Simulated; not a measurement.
# 1T-NiTe2 bilayer, AA: dipole of the cell against applied field, fitted and tested on a withheld row

System: 1T-NiTe2 bilayer, AA, 4 Te and 2 Ni in the cell. Cell as run: a = 3.795, b = 3.795, c = 25.910 Å, angles 90.0, 90.0, 120.0°, 6 atoms. From the study “1T-NiTe2 bilayer (AA) in a perpendicular field”.

Method: plane-wave DFT, PBE-D3(BJ), built-in PAW; response to a field along the normal, atoms held. The program's warnings: vacuum below Fermi and xc potential rough in thin density. There is no gap over 0.03 eV, with or without the field. The main runs have no spin polarisation; a magnetic state could lie lower and would change these results. The field series itself is without spin-orbit coupling.

The table, with one value held back:

```tsv
applied field (V/Å)	dipole of the cell (e·Å)
-0.3	-0.2231
-0.1	-0.0743
0	0.0000
0.1	?
0.5	0.3723
```

**Question.** Choose a law, fit it, and give the withheld dipole of the cell (applied field = 0.1 V/Å).

**Law.** In a weak field the induced dipole is proportional to the field, so the points should lie on a straight line whose intercept is the permanent dipole. In symbols, p = c0 + c1 F, with dipole of the cell in e·Å.

**Fit.** Least squares on 4 rows: the means are 0.025 for F and 0.018725 for the value; the sums about the means are Sxx = 0.3475 and Sxy = 0.258638. So c1 = Sxy/Sxx = 0.744281 and c0 = 0.018725 − c1 × 0.025 = 1.1799e-4.

```tsv
applied field (V/Å)	computed	fit	computed − fit
-0.3	-0.2231	-0.22317	0.00007
-0.1	-0.0743	-0.07431	0.00001
0	0.0000	0.00012	-0.00012
0.5	0.3723	0.37226	0.00004
```

The slope, 0.744 e Å²/V, is the response of the cell; times 14.40 eV Å it is a polarisability volume α of 10.7 Å³. Over the cell's area of 12.47 Å², 4πα/A = 10.8 Å, which in a slab model is d (1 − 1/ε).

**Prediction.** At applied field = 0.1 V/Å the law predicts 0.07455 e·Å. The computed value is 0.0743 e·Å, 0.00025 below the prediction. The row lies between fitted rows, so this is an interpolation. The miss is 3.5 times the rms residual of the fit, 0.00007.

Measured cost of this study's runs, whether or not they are used above (PBE-D3(BJ), NiTe2, 6 atoms, k-mesh 12×12×1, cutoff 420 eV), all on 4 threads of Arm Neoverse V1, shared host:

| run | runs | wall time |
| --- | --- | --- |
| SCF, bands and DOS | 2 | 37 to 41 s each |
| SCF and bands | 3 | 30 to 31 s each |

[Logs are printed without paths, hosts, clocks, repeated set-up lines and the standing remarks that a program may print on its own settings, such as how far it seeks lower states.]

[Hosts, paths, dates, database ids (printed as entryN), source tags and the programs' standing remarks are cut or masked in the printed files.]

[Maps of the electrostatic potential energy from the program leave out the sawtooth potential of an applied field or a dipole correction, so their vacuum need not be flat; planar profiles and work functions include it.]
